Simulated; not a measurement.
Entries from a set of simulations; values are calculated unless marked as measured.

```cif
data_ta2c
_symmetry_space_group_name_H-M 'P 1'
_symmetry_Int_Tables_number 1
_cell_length_a 3.0382
_cell_length_b 3.0382
_cell_length_c 28.6000
_cell_angle_alpha 90.000
_cell_angle_beta 90.000
_cell_angle_gamma 120.000
_cell_volume 228.63
loop_
_atom_site_label
_atom_site_type_symbol
_atom_site_fract_x
_atom_site_fract_y
_atom_site_fract_z
_atom_site_occupancy
C1 C 0.00000 0.00000 0.34965 1
Ta2 Ta 0.33333 0.66667 0.39150 1
Ta3 Ta 0.66667 0.33333 0.30780 1
_calc_subject 'Ta2C monolayer: the cell at rest'
_calc_method 'DFT LDA, scalar-relativistic, plane waves, PAW'
_calc_program 'unnamed code'
_calc_settings_of_one_run 'cutoff 420 eV, 18×18×1 k-mesh, Methfessel-Paxton occupations, smearing width 0.15 eV'
_calc_cost '4 runs, 16 s in all on 8 threads of Arm Neoverse V2, shared host (the runs of this entry)'
_calc_notes 'Values taken over the cell’s volume include its vacuum. The program’s warnings: xc potential rough in thin density. Spin-orbit coupling is left out, which can matter for the heavy elements here. The starting cell was built on a prototype and not taken from a measurement.'
_calc_space_group_after_relaxation_within_0p01_a 'P-3m1'
_calc_lattice_constant_a '3.038 Å'
_calc_lattice_constant_b '3.038 Å'
_calc_area_per_atom '2.67 Å²'
```

[Logs are printed without paths, hosts, clocks, repeated set-up lines and the standing remarks that a program may print on its own settings, such as how far it seeks lower states.]

[Hosts, paths, dates, database ids (printed as entryN), source tags and the programs' standing remarks are cut or masked in the printed files.]
